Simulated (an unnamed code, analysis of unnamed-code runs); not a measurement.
**LiCl (Fm-3m):H_Cl (0), local modes and isotope shifts**

Aim: the vibrational modes that H_Cl brings to LiCl (Fm-3m) at charge 0. Model: a cell of 64 host atoms with 1 Cl taken out and 1 H put in, relaxed beforehand.

Main program and level: unnamed code; plane-wave PAW DFT, PBE; finite-displacement force constants among the atoms nearest to a defect, the others at rest.

## Step 1: Set-up

The cell holds 64 atoms: 32 Li, 31 Cl and 1 H. Its edges and angles: a = 10.296 Å, b = 10.296 Å, c = 10.296 Å, α = 90.0°, β = 90.0°, γ = 90.0°. It derives from LiCl (space group Fm-3m). Nearest the centre at fractional (0.250, 0.500, 0.500): H31 at 0.37 Å, Li57 at 2.19 Å, Li28 at 2.20 Å, Li19 at 2.20 Å, Li27 at 2.71 Å, Li12 at 2.71 Å, Li25 at 2.72 Å, Cl16 at 3.58 Å.

The cell's shortest repeat is 10.3 Å.

## Step 2: Vibrational modes, charge 0

Displacing only the atoms next to the defect is far cheaper than the whole cell and serves for modes that stay there; each atom costs up to six self-consistent solves.

The 7 atoms nearest to the defect's starting centre are displaced in turn, the others stay at rest.

phon.q0/input.yaml reads:

```yaml
crystal:
  lattice:
    - [10.29599411, 0.0, 0.0]
    - [0.0, 10.29599411, 0.0]
    - [0.0, 0.0, 10.29599411]
  atoms:
    - { symbol: Li, position: [0.00078337405, 0.00033402724, -0.00048513127] }
    - { symbol: Li, position: [0.00117204946, 0.25161427373, 0.25047922714] }
    - { symbol: Li, position: [0.25015737558, -0.0018074502, 0.25296983817] }
    - { symbol: Li, position: [0.24997232145, 0.25259564457, 0.00225183911] }
    - { symbol: Cl, position: [0.00061531824, 0.00059280813, 0.2501966204] }
    - { symbol: Cl, position: [0.00069500246, 0.25112788884, -0.00033568515] }
    - { symbol: Cl, position: [0.24985728291, 0.00080521957, -0.00094557822] }
    - { symbol: Cl, position: [0.2502521188, 0.25374340542, 0.25396505461] }
    - { symbol: Li, position: [0.00216016008, -0.00237805326, 0.49944263647] }
    - { symbol: Li, position: [0.00088820749, 0.25130445741, 0.74853172192] }
    - { symbol: Li, position: [0.24998179561, -0.00237990124, 0.74726895833] }
    - { symbol: Li, position: [0.24982318809, 0.23681732952, 0.49960354721] }
    - { symbol: Cl, position: [0.00070242017, 0.00018088678, 0.74872300698] }
    - { symbol: Cl, position: [0.00388209227, 0.25434046507, 0.49953672787] }
    - { symbol: Cl, position: [0.24938634704, 0.00036441145, 0.50002512291] }
    - { symbol: Cl, position: [0.24986767701, 0.25432088834, 0.74552658226] }
    - { symbol: Li, position: [0.00213222349, 0.50040917545, 0.00219989189] }
    - { symbol: Li, position: [0.00128303372, 0.74976699042, 0.25005149172] }
    - { symbol: Li, position: [0.25206501147, 0.50249140155, 0.28637316625] }
    - { symbol: Li, position: [0.25014567757, 0.7468804561, 0.00165612004] }
    - { symbol: Cl, position: [0.00330886206, 0.50067843889, 0.25397085851] }
    - { symbol: Cl, position: [0.00061430745, 0.74966284422, -0.00074256495] }
    - { symbol: Cl, position: [0.24938263777, 0.49983263843, -0.00050916838] }
    - { symbol: Cl, position: [0.25051656099, 0.74939911978, 0.25045091013] }
    - { symbol: Li, position: [-0.01376312405, 0.50024467473, 0.4996023459] }
    - { symbol: Li, position: [0.00118402727, 0.7493574314, 0.74822159612] }
    - { symbol: Li, position: [0.24981602224, 0.50024386765, 0.76305107461] }
    - { symbol: Li, position: [0.25207833117, 0.71345965348, 0.49734882377] }
    - { symbol: Cl, position: [0.00388313685, 0.50031193956, 0.74551343355] }
    - { symbol: Cl, position: [0.00331330423, 0.74588002719, 0.49916600863] }
    - { symbol: H, position: [0.27067806626, 0.52104072276, 0.47880956919] }
    - { symbol: Cl, position: [0.25025535288, 0.74588125995, 0.7461090412] }
    - { symbol: Li, position: [0.49916073803, 0.00060786849, -0.00073577466] }
    - { symbol: Li, position: [0.49936944412, 0.25170827112, 0.25005307426] }
    - { symbol: Li, position: [0.75018477243, 0.00061489322, 0.25025208365] }
    - { symbol: Li, position: [0.7498982685, 0.25122604387, -0.00048739663] }
    - { symbol: Cl, position: [0.49971959868, 0.00096280401, 0.24969199157] }
    - { symbol: Cl, position: [0.49922076328, 0.2510508943, -0.00073623392] }
    - { symbol: Cl, position: [0.75020228347, 0.00064352674, -0.00078928201] }
    - { symbol: Cl, position: [0.75015594243, 0.25105997657, 0.25019316023] }
    - { symbol: Li, position: [0.49642229407, -0.00181093435, 0.49924184334] }
    - { symbol: Li, position: [0.49892984966, 0.25159899507, 0.74824877957] }
    - { symbol: Li, position: [0.74990838759, 0.00034217675, 0.74863463057] }
    - { symbol: Li, position: [0.74716154819, 0.2525694014, 0.49944289571] }
    - { symbol: Cl, position: [0.49922507094, 0.00059559717, 0.74879531405] }
    - { symbol: Cl, position: [0.49545984093, 0.25372880851, 0.49916666373] }
    - { symbol: Cl, position: [0.75037138307, 0.0008021551, 0.49955349133] }
    - { symbol: Cl, position: [0.74974823824, 0.25112909188, 0.74872303235] }
    - { symbol: Li, position: [0.49642134515, 0.50061664843, 0.00166082166] }
    - { symbol: Li, position: [0.49985576605, 0.75031671739, 0.24953893127] }
    - { symbol: Li, position: [0.74772534025, 0.50061966692, 0.25294490118] }
    - { symbol: Li, position: [0.75016300174, 0.74960952022, -0.00075343159] }
    - { symbol: Cl, position: [0.49895309703, 0.50095847491, 0.25044404155] }
    - { symbol: Cl, position: [0.49971616417, 0.75016156021, -0.00111554585] }
    - { symbol: Cl, position: [0.75037435155, 0.50030010186, -0.00095332586] }
    - { symbol: Cl, position: [0.75051906826, 0.75016181223, 0.24970028084] }
    - { symbol: Li, position: [0.46310432985, 0.5025287373, 0.49732780631] }
    - { symbol: Li, position: [0.49937418457, 0.74980969803, 0.74815408826] }
    - { symbol: Li, position: [0.74712952508, 0.50041088625, 0.74727784658] }
    - { symbol: Li, position: [0.74773567633, 0.74691875138, 0.49924169634] }
    - { symbol: Cl, position: [0.49545440357, 0.50069401961, 0.74613437705] }
    - { symbol: Cl, position: [0.49894884088, 0.74939489401, 0.49890365741] }
    - { symbol: Cl, position: [0.74986669696, 0.4998247961, 0.50002332268] }
    - { symbol: Cl, position: [0.75015420316, 0.74965850579, 0.74879024971] }
  host:
    repeats: [2, 2, 2]
    atoms:
      - { symbol: Li, position: [0.0, 0.0, 0.0] }
      - { symbol: Li, position: [0.0, 0.5, 0.5] }
      # ... 6 more atoms of the perfect host
basis:
  ecutwfc: 420
  xc_grid: 2
hamiltonian:
  xc: pbe
kpoints:
  mp_grid: { grid: [1, 1, 1] }
scf:
  occupations: { method: fermi_dirac, width: 0.01 }
  max_iter: 60
output: {}
checkpoint:
  read: "../q0.relax_smeared.run"
  write: "../phon.q0.run"
  compress: false
  write_wavefunctions: false
  write_every: 100000
phonons:
  supercell: [1, 1, 1]
  displaced_sites: [11, 18, 24, 26, 27, 30, 56]
```

Run with:

```
$ dft run input.yaml --threads 4 --pin off --max-ram 7536MiB --backend cpu --events-out ev --progress --plain --runs-dir out
```

Numbers of over 12 decimals in the logs are rounded to 6 here.

Log:

```text
[... repeated set-up lines and file paths are left out, and long positions are rounded to six places ...]
Engine: dft, aarch64-unknown-linux-gnu
Pseudopotentials: kind: paw
Pseudopotential: Li, paw, valence charge 3, recommended cutoff 420 eV (normal), Li.paw
Pseudopotential: Cl, paw, valence charge 7, recommended cutoff 420 eV (normal), Cl.paw
Pseudopotential: H, paw, valence charge 1, recommended cutoff 420 eV (normal), H.paw
Functional definition: PBE
  parameter kappa = 0.804
  parameter beta = 0.066725
  exchange = pbe_x(kappa = kappa, mu = beta*pi^2/3)
  correlation = pbe_c(beta = beta)
Crystal: 64 atoms, lattice volume = 1091.453 Å³
Basis set: ecut = 420 eV, 21367 PW (Γ), exchange–correlation on 144×144×144 points (8 copies of the dense FFT grid, shifted against one another)
Bands: 221, of which v1, the nominal top of the filled ones, is band 157 counted from 1 (156 counted from 0)
Symmetry: 1 space group operations
k-points: 1
Non-local potential: Li, projectors of the file, l = 0: 3, l = 1: 2, l = 2: 1
Non-local potential: Cl, projectors of the file, l = 0: 2, l = 1: 2, l = 2: 2
Non-local potential: H, projectors of the file, l = 0: 2, l = 1: 1
PAW form: soft (Blöchl's): semilocal exchange-correlation on the pseudo side does not see the compensation charge
PAW one-centre angular grid: Li, 110 points (default); XC on 64 Gauss nodes
PAW one-centre angular grid: Cl, 110 points (default); XC on 64 Gauss nodes
PAW one-centre angular grid: H, 110 points (default); XC on 64 Gauss nodes
Initial density: read from a saved state, or passed on in memory by an earlier SCF of this step, an earlier step, the calling program or the single point that the run made first
Initial wavefunctions: those read from a saved state, or passed on in memory by an earlier step or the calling program
Functional: x = pbe(κ = 0.804, μ = 0.219515), c = pbe(β = 0.066725)
iter 1 solved again at ethr=9.97e-12 eV; its pass at ethr=3.10e-3 eV (dr2=3.13e-8 eV) is discarded
SCF iter   1: F=—  HF=-40143.412983 eV  |F-HF|=—  |Δ(HF+E_count)|=         —  Δρ=1.53e-6  dr2=2.88e-8  ethr=9.97e-12  ⟨swp⟩=1.0  Hψ=615  notcnv=0
preconditioner: auto → Resta (q_TF=auto, 2.217 Å⁻¹)  ε∞=2.9  [insulator: Δε(μ)=5.494 eV  Ē_g=12.890 eV  σ=0.010 eV  W_gap=1.00  n_scr=202 (ndim 8)  ℏωp=17.8 eV  f_vac=0.000  D(μ)=0.00/eV (n_scr^D=0)  ε∞_Penn≈2.9]
SCF iter   2: F=—  HF=-40143.412983 eV  |F-HF|=—  |Δ(HF+E_count)|=   1.35e-8  Δρ=8.07e-7  dr2=7.70e-9  ethr=9.16e-12  ⟨swp⟩=3.0  Hψ=379  notcnv=0
SCF iter   3: F=—  HF=-40143.412983 eV  |F-HF|=—  |Δ(HF+E_count)|=   8.87e-9  Δρ=1.90e-7  dr2=5.12e-10  ethr=2.45e-12  ⟨swp⟩=2.0  Hψ=315  notcnv=0
SCF iter   4: F=-40143.412983 eV  HF=-40143.412983 eV  |F-HF|=0.00e0  |Δ(HF+E_count)|=  4.58e-10  Δρ=2.78e-8  dr2=8.99e-12  ethr=1.00e-12  ⟨swp⟩=3.0  Hψ=674  notcnv=0
SCF 1 converged in 4 iterations: F = -40143.412983 eV  dr2 = 8.99e-12
[...]
SCF 2 converged in 9 iterations: F = -40143.412977 eV  dr2 = 1.02e-12
[...]
SCF 3 converged in 10 iterations: F = -40143.412978 eV  dr2 = 6.32e-13
[...]
SCF 4 converged in 9 iterations: F = -40143.412984 eV  dr2 = 6.45e-13
[...]
SCF 5 converged in 10 iterations: F = -40143.412972 eV  dr2 = 6.35e-13
[...]
SCF 6 converged in 8 iterations: F = -40143.412978 eV  dr2 = 2.67e-12
[...]
SCF 7 converged in 10 iterations: F = -40143.412978 eV  dr2 = 5.63e-13
[...]
SCF 8 converged in 9 iterations: F = -40143.412978 eV  dr2 = 3.98e-13
[...]
SCF 9 converged in 10 iterations: F = -40143.412978 eV  dr2 = 5.63e-13
[...]
SCF 10 converged in 9 iterations: F = -40143.412978 eV  dr2 = 8.59e-13
[...]
SCF 11 converged in 10 iterations: F = -40143.412978 eV  dr2 = 6.55e-13
[...]
SCF 12 converged in 9 iterations: F = -40143.412972 eV  dr2 = 4.53e-13
[...]
SCF 13 converged in 10 iterations: F = -40143.412984 eV  dr2 = 6.69e-13
[...]
SCF 14 converged in 9 iterations: F = -40143.412980 eV  dr2 = 1.29e-12
[...]
SCF 39 converged in 10 iterations: F = -40143.412970 eV  dr2 = 6.92e-13
[...]
SCF 40 converged in 9 iterations: F = -40143.412978 eV  dr2 = 4.42e-13
[...]
SCF 41 converged in 10 iterations: F = -40143.412978 eV  dr2 = 6.73e-13
[...]
SCF 42 converged in 8 iterations: F = -40143.412978 eV  dr2 = 2.56e-12
[...]
SCF 43 converged in 10 iterations: F = -40143.412978 eV  dr2 = 6.36e-13
SCF converged after 4 iterations
Free energy (F): -40143.412983 eV
Harris-Foulkes:  -40143.412983 eV  (|F-HF|=0.00e0)
Internal energy: -40143.412983 eV  (E = F + TS)
E sigma→0 (E₀):  -40143.412983 eV
Fermi energy:    4.995547 eV
--- Per-component energies (eV) ---
  E_band       = -3354.666660
  E_kinetic    = 5726.941213
  E_local      = -10513.676803  (includes V_loc(G=0)·N_el)
  E_nonlocal   = -179.217885
  E_hartree    = 3096.979606
  E_xc         = -3696.386952
  E_vxc        = -4267.248128  (∫ρ·V_xc dr)
  E_paw        = -21114.707939  (= ΣΔE_a)
  E_vpaw       = -315.426129  (= ΣTr[D̂ρ^β])
  E_aug_tail   = 0.001973  (compensation charges beyond the density's cutoff)
  E_ewald      = -13463.346196
  E_smearing   = -0.000000  (= −TS)
  E_closure    = 0.000000  (closes the sum)
  Σ components = -40143.412983   (vs F -40143.412983, Δ=0.00e0)
--- Forces (eV/Å), atoms counted from 1 ---
  atom   1  Li     0.00053284    -0.00018482     0.00022430
  atom   2  Li     0.00011921     0.00009906    -0.00000903
  [... 9 atoms left out ...]
  atom  12  Li    -0.00013996     0.00222651     0.00005333
  [... 3 atoms left out ...]
  atom  16  Cl    -0.00006598    -0.00070163     0.00089019
  [... 2 atoms left out ...]
  atom  19  Li     0.00083614     0.00084294     0.00110092
  [... 5 atoms left out ...]
  atom  25  Li     0.00310342    -0.00000021     0.00003414
  [... 1 atom left out ...]
  atom  27  Li    -0.00009818     0.00004200    -0.00241468
  atom  28  Li     0.00069316    -0.00092711    -0.00066331
  atom  29  Cl    -0.00100561    -0.00042083     0.00105286
  [... 1 atom left out ...]
  atom  31  H      0.00181983     0.00208332    -0.00233705
  [... 25 atoms left out ...]
  atom  57  Li    -0.00113758     0.00044483    -0.00050214
  [... 3 atoms left out ...]
  atom  61  Cl     0.00152464    -0.00148825     0.00212807
  [... 3 atoms left out ...]
  max |Σ_I F_I| component: 4.46e-4 eV/Å
--- Band table (eV) ---
  k-point 0: bands = ["-42.1252", "-42.1250", "-42.1250", "-42.1246", [... 213 left out ...] "11.5187", "11.5257", "11.5258", "11.5324"]
--- Phonons: 42 displaced members + reference (amplitude 0.0025 Å, Σ member SCF iterations 391) ---
  symmetry images taken by strict's conditions (phonons.symmetry_images: auto; settled by no image being taken that strict refuses)
  force constants formed among 7 of 64 sites (Li 11, Li 18, Li 24, Li 26, Li 27, H 30, Li 56); the other 57 at rest. The modes move the named sites alone.
  the frequencies, the zero-point energy and the sums are of the block with the acoustic sum rule laid on its rows. Row sums over every site: 1.2e-3 eV/Å² at the most
  transpose residual: 1.2e-5 eV/Å²
  largest component of a force at the reference: 3.1e-3 eV/Å on a named site, 2.7e-3 eV/Å on a site at rest
  frequencies among the named sites at Γ of the cell (cm⁻¹): 174.56 174.59 191.76 195.52 195.56 198.77 222.78 223.21 231.90 233.43 236.09 236.10 249.24 249.28 278.09 286.67 286.70 325.42 683.94 757.33 757.52
  unstable modes among the named sites: 0
  frequencies as built, with no sum rule (cm⁻¹): 174.68 174.69 191.79 195.53 195.57 198.81 222.75 223.22 231.92 233.36 236.04 236.04 249.23 249.26 278.03 286.66 286.70 325.46 683.95 757.36 757.54
  zero-point energy: 0.396033 eV/cell   skipped modes (ω ≤ 0): 0
  not written: the harmonic force-constant file, the file of eigenvectors (these modes' are written with the force constants), the density of states and the dispersion, which are of every site
```

Wall time 3.2 min (4 threads of Arm Neoverse V2, shared host); peak memory 1.1 GiB.

The column dr2 measures how far the density is from self-consistency, as an energy; F and HF (Harris–Foulkes) agree once it is small.

Frequencies (cm⁻¹): 175, 175, 192, 196, 196, 199, 223, 223, 232, 233, 236, 236, 249, 249, 278, 287, 287, 325, 684, 757, 758.

The highest modes, neighbours within 0.3 cm⁻¹ together, with the atoms that hold the largest share of the mass-weighted motion:

```
mode (cm⁻¹)  modes   mostly on  share
        757      2         H31   0.97
        684      1         H31   0.94
        325      1  6 Li atoms   0.99
        287      2  6 Li atoms   1.00
        278      1  6 Li atoms   1.00
        249      2  6 Li atoms   1.00
        236      2  6 Li atoms   1.00
        233      1  6 Li atoms   1.00
```

Displacements in the mode at 757 cm⁻¹ (one member of the set), the longest set to 1:

```
atom      x      y      z
 H31  -0.76   0.64  -0.12
Li19   0.03  -0.02   0.00
Li28   0.02  -0.02   0.01
Li57   0.03  -0.02   0.00
Li25  -0.03  -0.01   0.00
Li12   0.01   0.02   0.00
```

The same force constants with one atom's mass changed (harmonic; one of equivalent atoms and modes; a selection: the three modes with most weight on each atom were tried, and rows pass where the shift fits the atom's share). 0.113 u is the muon, whose zero-point motion makes the harmonic value poor.

```
atom  mass (u)  new mass (u)  mode (cm⁻¹)  with the new mass (cm⁻¹)  old over new
 H31     1.008         0.113          758                      2226         0.340
 H31     1.008         0.113          684                      1992         0.343
 H31     1.008         2.014          758                       546         1.388
 H31     1.008         2.014          684                       500         1.368
 H31     1.008         3.016          758                       455         1.665
 H31     1.008         3.016          684                       425         1.608
Li28     6.940         6.015          196                       198         0.988
Li57     6.940         6.015          192                       194         0.988
Li57     6.940         6.015          175                       180         0.967
```

## Step 3: What came out

```
atoms displaced      : 7
highest modes        : 757 (2 modes), 684, 325, 287 (2 modes) cm⁻¹
highest mode lies on : H31, share 0.97
```

What this shows: The highest mode among the displaced atoms lies at 757 cm⁻¹, with a share of 0.97 on H31. More than 3 % above the host's highest zone-centre mode (384 cm⁻¹, from a linear-response run of the host's unit cell, which may be at another functional or a lower cutoff, so it is good to some per cent) lie 757 cm⁻¹ (2 modes, H31), 684 cm⁻¹ (H31). A mode above the host's spectrum can't spread into the crystal, and holding atoms can only lower the highest mode, so that one is local unless the host has higher modes off the zone centre. In the relaxed cell the nearest neighbours of H31 are Li57 at 2.00 Å, Li28 at 2.00 Å and Li19 at 2.00 Å. Whether the electrons beyond those of H⁺ bind to the hydrogen or fill the cell's lowest conduction state wasn't tested here; in the second case these are the modes of H⁺ beside free electrons. Deuterium moves the 758 cm⁻¹ mode to 546 cm⁻¹, a ratio of 1.388 against √2 = 1.414 for a hydrogen on a fixed wall. Limits: harmonic modes at zero temperature, the far atoms held, one cell of 64 atoms sampled at the zone centre, and PBE's own bond lengths, which move frequencies by a few per cent.

[Logs are printed without paths, hosts, clocks, repeated set-up lines and the standing remarks that a program may print on its own settings, such as how far it seeks lower states.]

[Hosts, paths, dates, database ids (printed as entryN), source tags and the programs' standing remarks are cut or masked in the printed files.]

[For some hosts the program warned that the k-mesh of the response run may be too coarse for force constants and the static dielectric constant; such warnings are not shown here.]
